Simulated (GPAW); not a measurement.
**How the smearing moves the magnetism of 1 ML Fe on W(110), 1 substrate layers**

Aim: see how far moments and order energies of 1 ML Fe on W(110), 1 substrate layers move with the smearing, and what each rung costs.

Method: PBE; plane waves with GPAW's PAW setups, scalar-relativistic, in GPAW 26.7.0.

### 1. Set-up

The cell holds 2 atoms: 1 W and 1 Fe. Cell: a = 2.741 Å, b = 2.741 Å, c = 16.101 Å, α = 90.0°, β = 90.0°, γ = 109.5°. pseudomorphic film on the substrate's lattice, hard-sphere layer spacings, unrelaxed, 14 A of vacuum. Vacuum lies along c.

### 2. Rung 1 (width 0.4 eV), start ferro +

A wide smearing converges easily but acts like a high temperature on the moments; each rung narrows it.

Input file order1.py:

```python
import json
import numpy as np
from ase import Atoms
from ase.parallel import paropen, parprint
from gpaw import GPAW

atoms = Atoms(['W', 'Fe'],
    cell=[[1.582345, -2.237774, 0.0],
         [1.582345, 2.237774, 0.0],
         [0.0, 0.0, 16.101174]],
    scaled_positions=[[0.0, 0.0, 0.434751],
         [0.5, 0.5, 0.565249]],
    pbc=True,
    magmoms=[0.0, 2.8])
atoms.calc = GPAW(mode={'name': 'pw', 'ecut': 550},
    xc='PBE',
    kpts={'size': (10, 10, 1), 'gamma': True},
    occupations={'name': 'fermi-dirac', 'width': 0.4},
    convergence={'density': 1e-05, 'energy': 1e-05},
    maxiter=200,
    symmetry={'tolerance': 1e-4},
    txt='order1.txt')
e = atoms.get_potential_energy(force_consistent=True)
res = {'free_energy': e, 'energy_sigma0': atoms.get_potential_energy(), 'fermi_energy': atoms.calc.get_fermi_level()}
res['moments'] = atoms.get_magnetic_moments().tolist()
res['total'] = atoms.get_magnetic_moment()
parprint('site moments (muB):', np.round(res['moments'], 3))
parprint(f"total moment: {res['total']:.3f} muB")
parprint(f'free energy: {e:.6f} eV')
atoms.calc.write('order1.gpw')
with paropen('results.json', 'w') as f:
    json.dump(res, f)
```

Command:

```sh
$ OMP_NUM_THREADS=1 mpirun -n 2 gpaw python order1.py > order1.log
```

The log of the run:

```text
site moments (muB): [-0.11   2.416]
total moment: 2.377 muB
free energy: -18.538147 eV

--- order1.txt ---
Input parameters:
  mode=PW(ecut=550),
  convergence={'density': 1e-05, 'energy': 1e-05},
  kpts=MonkhorstPack(size=(10, 10, 1), gamma=True),
  maxiter=200,
  occupations=Occupations(name='fermi-dirac', width=0.4),
  symmetry=Symmetry(tolerance=0.0001),
  xc=XC(name='PBE')

Diagonalizing LCAO Hamiltonian
Converting LCAO to pw mode

           Fe

       W

Atoms  # Å, Bohr magnetons
|   | symbol |        x |        y |        z |    initial magnetic moments |
|---|--------|----------|----------|----------|-----------------------------|
| 0 |      W | 0.000000 | 0.000000 | 7.000001 | ( 0.0000,  0.0000,  0.0000) |
| 1 |     Fe | 1.582345 | 0.000000 | 9.101173 | ( 0.0000,  0.0000,  2.8000) |

Unit cell  # Å
| periodic |        x |         y |         z |   lengths |     angles |
|----------|----------|-----------|-----------|-----------|------------|
|      yes | 1.582345 | -2.237774 |  0.000000 |  2.740702 |  90.000000 |
|      yes | 1.582345 |  2.237774 |  0.000000 |  2.740702 |  90.000000 |
|      yes | 0.000000 |  0.000000 | 16.101174 | 16.101174 | 109.471226 |

Number of symmetries: 4

BZ-sampling:
  Number of BZ points: 100
  Number of IBZ points: 31

  Monkhorst-Pack size: [10, 10, 1]
  Monkhorst-Pack shift: [0.05, 0.05, 0.0]

Plane wave coefficients: 3363
Cutoff: 550.0 eV

Spin-components: 2 (collinear spins)
Bands:           19
Projectors:      12
Spin-degeneracy: 1
Datatype:        complex128

Parallelization:
  kpt:    2
  domain: 1
  band:   1

Density:
  Valence electrons: 22.0
  Components: 2
  Grid points: [15 15 90]
  Charge: 0.0  # |e|

Potential:
  Grid points: [15 15 90]

[... setups left out ...]
Reference energy: -473391.126255  # eV

eigensolver:
  PPCG
  Converge bands: occupied
  niter=2

density mixing:
  MSR1-Mixer
  Pratt-step length: 0.05
  Maximum mixing coefficient: 0.75
  Old densities: 10
  SVD Regularization: 0.005
  Good broyden scale: 1.0
  Trust region scale: 1.0
  Backstep threshold: 4.0
  History deletion threshold: 6.0
  Fourier metric: weight=20.0, sigma=0.015

occupation numbers:
  Fermi-Dirac:
    width: 0.4000  # eV

poisson solver:
  ecut: 4400.0  # eV

xc functional:
  name: PBE with 2 nearest neighbor stencil

convergence criteria:
- Maximum integral of absolute [dens]ity change: 1e-05 electrons / valence electron
- Maximum [total energy] change in last 3 cyles: 1e-05 eV / valence electron
- Maximum integral of absolute [eigenst]ate change: 4e-08 eV^2 / valence electron
maximum number of iterations: 200

SCF iterations
|iter     |      energy | eigst |  dens |  magmom |
|---------|-------------|-------|-------|---------|
|iter:   1|       0s |  -18.920121 | +0.12 |       |  +2.8040|
|iter:   2|       2s |  -18.453629 | -1.29 | -0.79 |  +2.7587|
|iter:   3|       3s |  -18.153245 | -2.05 | -1.02 |  +2.7595|
|iter:   4|       5s |  -17.814623 | -1.53 | -1.08 |  +2.7055|
|iter:   5|       7s |  -17.741871 | -1.80 | -1.24 |  +2.6475|
|iter:   6|       8s |  -17.724486 | -1.99 | -1.39 |  +2.5497|
|iter:   7|      10s |  -17.726188 | -2.71 | -1.65 |  +2.5088|
|iter:   8|      12s |  -17.738890 | -3.27 | -1.79 |  +2.4597|
|iter:   9|      13s |  -17.745915 | -3.55 | -2.04 |  +2.4164|
|iter:  10|      15s |  -17.750005 | -4.13 | -2.42 |  +2.3896|
|iter:  11|      17s |  -17.751530 | -4.83 | -2.85 |  +2.3810|
|iter:  12|      18s |  -17.752931 | -5.14 | -3.11 |  +2.3742|
|iter:  13|      20s |  -17.753125 | -6.12 | -3.67 |  +2.3747|
|iter:  14|      22s |  -17.753217 | -6.61 | -3.88 |  +2.3757|
|iter:  15|      23s |  -17.753229c| -7.19 | -4.13 |  +2.3763|
|iter:  16|      25s |  -17.753214c| -7.51c| -4.53 |  +2.3766|
|iter:  17|      26s |  -17.753210c| -7.80c| -4.94 |  +2.3768|
|iter:  18|      27s |  -17.753208c| -7.96c| -5.19c|  +2.3768|

Converged in 18 steps
Energy contributions relative to reference atoms: (reference = -473391.126255)

Energy contributions:
  Kinetic:          -1.019891
  Coulomb:          -0.784288
  Zero:             -0.026007
  External:          0.000000
  Xc:              -15.138083
  Entropy:          -1.569879
  Spinorbit:         0.000000
  ----------------------------
  Free energy:     -18.538147
  Extrapolated:    -17.753208

dipole moment: (-11.801958, -0.000000, 0.041914)  # |e|*Ang

Total magnetic moment: (0.000000, 0.000000, 2.376772)

Local magnetic moments
|        x |        y |         z |
|----------|----------|-----------|
| 0.000000 | 0.000000 | -0.110210 |  # W    0
| 0.000000 | 0.000000 |  2.415904 |  # Fe   1

Fermi level: -0.370
Eigenvalues  # (at kpt = [0.000, 0.000, 0.000])
| band index |      eig [eV] | occ [0-1] |      eig [eV] | occ [0-1] |
|------------|---------------|-----------|---------------|-----------|
|          0 |       -74.162 |     1.000 |       -74.211 |     1.000 |
|        ... |               |           |               |           |
|          4 |        -7.680 |     1.000 |        -7.654 |     1.000 |
|          5 |        -5.265 |     1.000 |        -4.856 |     1.000 |
|          6 |        -3.287 |     0.999 |        -2.571 |     0.996 |
|          7 |        -2.551 |     0.996 |        -1.299 |     0.911 |
|          8 |        -2.206 |     0.990 |        -0.875 |     0.780 |
|          9 |        -2.190 |     0.990 |        -0.648 |     0.667 |
|         10 |        -2.188 |     0.989 |        -0.421 |     0.532 |
|         11 |        -1.984 |     0.983 |         0.347 |     0.143 |
|         12 |        -1.121 |     0.867 |         0.677 |     0.068 |
|         13 |         0.232 |     0.182 |         0.709 |     0.063 |
|         14 |         1.854 |     0.004 |         1.878 |     0.004 |
|         15 |         2.345 |     0.001 |         2.522 |     0.001 |
|         16 |         2.734 |     0.000 |         2.657 |     0.001 |
|         17 |         4.011 |     0.000 |         4.057 |     0.000 |
|         18 |         4.327 |     0.000 |         4.385 |     0.000 |

No gap
No difference between direct/indirect transitions
```

Wall time 33 s (2 MPI ranks of Intel Xeon Platinum 8488C (Sapphire Rapids), shared host); peak memory 0.51 GiB.

Read from the output:

```yaml
magnetization: 2.377 μB
final_state: ferromagnetic
largest_moment: 2.416 μB
```

After 18 cycles the largest moment stands at 2.42 μB.

### 3. Rung 1 (width 0.4 eV), start antiferro q=(1/2,1/2,0) +-

The second start gives the energy difference between the two end states, the quantity that is followed up the ladder. Its q is in fractions of the reciprocal vectors of the first run's cell.

Input file order2.py:

```python
import json
import numpy as np
from ase import Atoms
from ase.parallel import paropen, parprint
from gpaw import GPAW

atoms = Atoms(['W', 'W', 'Fe', 'Fe'],
    cell=[[3.16469, -4.475548, 0.0],
         [3.16469, 0.0, 0.0],
         [0.0, 0.0, 16.101174]],
    scaled_positions=[[0.0, 0.0, 0.434751],
         [0.5, 0.0, 0.434751],
         [0.0, 0.5, 0.565249],
         [0.5, 0.5, 0.565249]],
    pbc=True,
    magmoms=[0.0, 0.0, 2.8, -2.8])
atoms.calc = GPAW(mode={'name': 'pw', 'ecut': 550},
    xc='PBE',
    kpts={'size': (5, 10, 1), 'gamma': True},
    occupations={'name': 'fermi-dirac', 'width': 0.4},
    convergence={'density': 1e-05, 'energy': 1e-05},
    maxiter=200,
    symmetry={'tolerance': 1e-4},
    txt='order2.txt')
e = atoms.get_potential_energy(force_consistent=True)
res = {'free_energy': e, 'energy_sigma0': atoms.get_potential_energy(), 'fermi_energy': atoms.calc.get_fermi_level()}
res['moments'] = atoms.get_magnetic_moments().tolist()
res['total'] = atoms.get_magnetic_moment()
parprint('site moments (muB):', np.round(res['moments'], 3))
parprint(f"total moment: {res['total']:.3f} muB")
parprint(f'free energy: {e:.6f} eV')
atoms.calc.write('order2.gpw')
with paropen('results.json', 'w') as f:
    json.dump(res, f)
```

Command:

```sh
$ OMP_NUM_THREADS=1 mpirun -n 2 gpaw python order2.py > order2.log
```

The log of the run:

```text
site moments (muB): [-0.165  0.165  2.319 -2.319]
total moment: -0.000 muB
free energy: -36.999600 eV

--- order2.txt ---
Input parameters:
  mode=PW(ecut=550),
  convergence={'density': 1e-05, 'energy': 1e-05},
  kpts=MonkhorstPack(size=(5, 10, 1), gamma=True),
  maxiter=200,
  occupations=Occupations(name='fermi-dirac', width=0.4),
  symmetry=Symmetry(tolerance=0.0001),
  xc=XC(name='PBE')

Diagonalizing LCAO Hamiltonian
Converting LCAO to pw mode

             Fe
               Fe
         W
           W

Atoms  # Å, Bohr magnetons
|   | symbol |        x |         y |        z |    initial magnetic moments |
|---|--------|----------|-----------|----------|-----------------------------|
| 0 |      W | 0.000000 |  0.000000 | 7.000001 | ( 0.0000,  0.0000,  0.0000) |
| 1 |      W | 1.582345 | -2.237774 | 7.000001 | ( 0.0000,  0.0000,  0.0000) |
| 2 |     Fe | 1.582345 |  0.000000 | 9.101173 | ( 0.0000,  0.0000,  2.8000) |
| 3 |     Fe | 3.164690 | -2.237774 | 9.101173 | ( 0.0000,  0.0000, -2.8000) |

Number of symmetries: 2

BZ-sampling:
  Number of BZ points: 50
  Number of IBZ points: 26

  Monkhorst-Pack size: [5, 10, 1]
  Monkhorst-Pack shift: [0.0, 0.05, 0.0]

Plane wave coefficients: 6712
Cutoff: 550.0 eV

Spin-components: 2 (collinear spins)
Bands:           31
Projectors:      24
Spin-degeneracy: 1
Datatype:        complex128

Parallelization:
  kpt:    2
  domain: 1
  band:   1

Density:
  Valence electrons: 44.0
  Components: 2
  Grid points: [30 18 90]
  Charge: 0.0  # |e|

Potential:
  Grid points: [30 18 90]

[... setups left out ...]
Reference energy: -946782.252510  # eV

convergence criteria:
[...]
|iter:  21|     122s |  -35.330172c| -7.54c| -5.13c|  -0.0000|

Converged in 21 steps
Energy contributions relative to reference atoms: (reference = -946782.252510)

Energy contributions:
  Kinetic:          -2.561889
  Coulomb:          -1.187858
  Zero:             -0.051262
  External:          0.000000
  Xc:              -29.859733
  Entropy:          -3.338857
  Spinorbit:         0.000000
  ----------------------------
  Free energy:     -36.999600
  Extrapolated:    -35.330172

dipole moment: (-43.098482, 27.567555, 0.084632)  # |e|*Ang

Total magnetic moment: (0.000000, 0.000000, -0.000001)

Local magnetic moments
|        x |        y |         z |
|----------|----------|-----------|
| 0.000000 | 0.000000 | -0.165369 |  # W    0
| 0.000000 | 0.000000 |  0.165369 |  # W    1
| 0.000000 | 0.000000 |  2.319169 |  # Fe   2
| 0.000000 | 0.000000 | -2.319170 |  # Fe   3

Fermi level: -0.363
Eigenvalues  # (at kpt = [0.000, 0.000, 0.000])
| band index |      eig [eV] | occ [0-1] |      eig [eV] | occ [0-1] |
|------------|---------------|-----------|---------------|-----------|
|          0 |       -74.197 |     1.000 |       -74.197 |     1.000 |
|        ... |               |           |               |           |
|         13 |        -2.943 |     0.998 |        -2.943 |     0.998 |
|         14 |        -2.652 |     0.997 |        -2.652 |     0.997 |
|         15 |        -2.292 |     0.992 |        -2.292 |     0.992 |
|         16 |        -2.115 |     0.988 |        -2.115 |     0.988 |
[...]
|         26 |         1.379 |     0.013 |         1.379 |     0.013 |
|         27 |         1.723 |     0.005 |         1.723 |     0.005 |
|         28 |         1.871 |     0.004 |         1.871 |     0.004 |
|        ... |               |           |               |           |
|         30 |         2.696 |     0.000 |         2.696 |     0.000 |

No gap
No difference between direct/indirect transitions
```

Wall time 2.3 min (2 MPI ranks); peak memory 0.79 GiB; 4.5 min of CPU time.

Spin moment in the augmentation sphere by atom:

| atom | spin moment in the augmentation sphere (μB) |
| --- | --- |
| W1 | -0.17 |
| W2 | 0.17 |
| Fe3 | 2.32 |
| Fe4 | -2.32 |

This step gave:

| Quantity | Value |
| --- | --- |
| magnetization | 0 μB |
| final state | antiferromagnetic |

This start lies +38.3 meV a seeded atom from the first; its largest moment is 2.32 μB.

### 4. Rung 2 (width 0.2 eV), start ferro +

order1.py is the script of step 2 with these lines changed:

```diff
@@ -17,3 +17,3 @@
     kpts={'size': (10, 10, 1), 'gamma': True},
-    occupations={'name': 'fermi-dirac', 'width': 0.4},
+    occupations={'name': 'fermi-dirac', 'width': 0.2},
     convergence={'density': 1e-05, 'energy': 1e-05},
```

Command:

```sh
$ OMP_NUM_THREADS=1 mpirun -n 2 gpaw python order1.py > order1.log
```

The log of the run:

```text
site moments (muB): [-0.138  2.591]
total moment: 2.494 muB
free energy: -17.967478 eV

--- order1.txt ---
Input parameters:
  mode=PW(ecut=550),
  convergence={'density': 1e-05, 'energy': 1e-05},
  kpts=MonkhorstPack(size=(10, 10, 1), gamma=True),
  maxiter=200,
  occupations=Occupations(name='fermi-dirac', width=0.2),
  symmetry=Symmetry(tolerance=0.0001),
  xc=XC(name='PBE')

Diagonalizing LCAO Hamiltonian
[...]
|          6 |        -3.316 |     1.000 |        -2.519 |     1.000 |
|          7 |        -2.631 |     1.000 |        -1.241 |     0.988 |
[...]
|         15 |         2.398 |     0.000 |         2.545 |     0.000 |
|         16 |         2.776 |     0.000 |         2.696 |     0.000 |
|         17 |         4.008 |     0.000 |         4.027 |     0.000 |
|         18 |         4.339 |     0.000 |         4.426 |     0.000 |

No gap
No difference between direct/indirect transitions

[key lines of the parts left out:]
Free energy:     -17.967478
Converged in 19 steps
dipole moment: (-11.805271, -0.000000, 0.054332)  # |e|*Ang
Fermi level: -0.354
```

Wall time 33 s (2 MPI ranks); peak memory 0.5 GiB; 66 s of CPU time.

Numbers from this step:

- magnetization: 2.494 μB
- final state: ferromagnetic
- largest moment: 2.591 μB

The largest moment moves by +0.18 μB from rung 1, at 1.0 times its CPU time.

### 5. Rung 2 (width 0.2 eV), start antiferro q=(1/2,1/2,0) +-

order2.py is the script of step 3 with these lines changed:

```diff
@@ -19,3 +19,3 @@
     kpts={'size': (5, 10, 1), 'gamma': True},
-    occupations={'name': 'fermi-dirac', 'width': 0.4},
+    occupations={'name': 'fermi-dirac', 'width': 0.2},
     convergence={'density': 1e-05, 'energy': 1e-05},
```

Command:

```sh
$ OMP_NUM_THREADS=1 mpirun -n 2 gpaw python order2.py > order2.log
```

The log of the run:

```text
site moments (muB): [-0.195  0.195  2.51  -2.51 ]
total moment: 0.000 muB
free energy: -35.720651 eV

--- order2.txt ---
Input parameters:
  mode=PW(ecut=550),
  convergence={'density': 1e-05, 'energy': 1e-05},
  kpts=MonkhorstPack(size=(5, 10, 1), gamma=True),
  maxiter=200,
  occupations=Occupations(name='fermi-dirac', width=0.2),
  symmetry=Symmetry(tolerance=0.0001),
  xc=XC(name='PBE')

[...]
|         16 |        -2.147 |     1.000 |        -2.147 |     1.000 |
[...]
|         26 |         1.394 |     0.000 |         1.394 |     0.000 |
|         27 |         1.732 |     0.000 |         1.732 |     0.000 |
|         28 |         1.920 |     0.000 |         1.920 |     0.000 |
|        ... |               |           |               |           |
|         30 |         2.725 |     0.000 |         2.725 |     0.000 |

No gap
No difference between direct/indirect transitions

[key lines of the parts left out:]
Free energy:     -35.720651
Converged in 21 steps
dipole moment: (-43.117291, 27.583424, 0.109268)  # |e|*Ang
Fermi level: -0.350
```

Wall time 1.7 min (2 MPI ranks); peak memory 0.8 GiB.

Numbers from this step:

```
magnetization  : 0 μB
final state    : antiferromagnetic
largest moment : 2.510 μB
```

This start lies +107.2 meV a seeded atom from the first, a change of +68.8 meV since rung 1; its largest moment is 2.51 μB.

### 6. Rung 3 (width 0.1 eV), start ferro +

order1.py is the script of step 4 with these lines changed:

```diff
@@ -17,3 +17,3 @@
     kpts={'size': (10, 10, 1), 'gamma': True},
-    occupations={'name': 'fermi-dirac', 'width': 0.2},
+    occupations={'name': 'fermi-dirac', 'width': 0.1},
     convergence={'density': 1e-05, 'energy': 1e-05},
```

Command:

```sh
$ OMP_NUM_THREADS=1 mpirun -n 2 gpaw python order1.py > order1.log
```

The log of the run:

```text
site moments (muB): [-0.145  2.604]
total moment: 2.492 muB
free energy: -17.832263 eV

--- order1.txt ---
Input parameters:
  mode=PW(ecut=550),
  convergence={'density': 1e-05, 'energy': 1e-05},
  kpts=MonkhorstPack(size=(10, 10, 1), gamma=True),
  maxiter=200,
  occupations=Occupations(name='fermi-dirac', width=0.1),
  symmetry=Symmetry(tolerance=0.0001),
  xc=XC(name='PBE')

Diagonalizing LCAO Hamiltonian
[...]
|          6 |        -3.304 |     1.000 |        -2.512 |     1.000 |
|          7 |        -2.626 |     1.000 |        -1.209 |     1.000 |
[...]
|         15 |         2.417 |     0.000 |         2.557 |     0.000 |
|         16 |         2.786 |     0.000 |         2.714 |     0.000 |
|         17 |         4.015 |     0.000 |         4.019 |     0.000 |
|         18 |         4.338 |     0.000 |         4.452 |     0.000 |

No gap
No difference between direct/indirect transitions

[key lines of the parts left out:]
Free energy:     -17.832263
Converged in 18 steps
dipole moment: (-11.805822, -0.000000, 0.058863)  # |e|*Ang
Fermi level: -0.356
```

Wall time 27 s (2 MPI ranks); peak memory 0.51 GiB.

This step gave:

```
magnetization  : 2.492 μB
final state    : ferromagnetic
largest moment : 2.604 μB
```

The largest moment moves by +0.01 μB from rung 2, at 0.81 times its CPU time.

### 7. Rung 3 (width 0.1 eV), start antiferro q=(1/2,1/2,0) +-

order2.py is the script of step 5 with these lines changed:

```diff
@@ -19,3 +19,3 @@
     kpts={'size': (5, 10, 1), 'gamma': True},
-    occupations={'name': 'fermi-dirac', 'width': 0.2},
+    occupations={'name': 'fermi-dirac', 'width': 0.1},
     convergence={'density': 1e-05, 'energy': 1e-05},
```

Command:

```sh
$ OMP_NUM_THREADS=1 mpirun -n 2 gpaw python order2.py > order2.log
```

The log of the run:

```text
site moments (muB): [-0.188  0.188  2.552 -2.552]
total moment: -0.000 muB
free energy: -35.369546 eV

--- order2.txt ---
Input parameters:
  mode=PW(ecut=550),
  convergence={'density': 1e-05, 'energy': 1e-05},
  kpts=MonkhorstPack(size=(5, 10, 1), gamma=True),
  maxiter=200,
  occupations=Occupations(name='fermi-dirac', width=0.1),
  symmetry=Symmetry(tolerance=0.0001),
  xc=XC(name='PBE')

[...]
|         16 |        -2.175 |     1.000 |        -2.175 |     1.000 |
[...]
|         26 |         1.372 |     0.000 |         1.372 |     0.000 |
|         27 |         1.717 |     0.000 |         1.717 |     0.000 |
|         28 |         1.917 |     0.000 |         1.917 |     0.000 |
|        ... |               |           |               |           |
|         30 |         2.716 |     0.000 |         2.716 |     0.000 |

No gap
No difference between direct/indirect transitions

[key lines of the parts left out:]
Free energy:     -35.369546
Converged in 24 steps
dipole moment: (-43.123525, 27.588800, 0.121675)  # |e|*Ang
Fermi level: -0.378
```

The job ended after 2.6 min (2 MPI ranks; peak memory 0.8 GiB; 5.1 min of CPU time).

Read from the output:

```
magnetization  : 0 μB
final state    : antiferromagnetic
largest moment : 2.552 μB
```

This start lies +147.5 meV a seeded atom from the first, a change of +40.3 meV since rung 2; its largest moment is 2.55 μB.

(Part 1 of 2 ends here.)

[Logs and program files are shortened in this print: banners, set-up blocks, solver, clock and traceback lines can be left out without a mark of their own.]

[Logs are printed without paths, hosts, clocks, repeated set-up lines and the standing remarks that a program may print on its own settings, such as how far it seeks lower states.]

[Hosts, paths, dates, database ids (printed as entryN), source tags and the programs' standing remarks are cut or masked in the printed files.]

[Where a cell is said to come from a database of computed structures, the database is the Materials Project.]
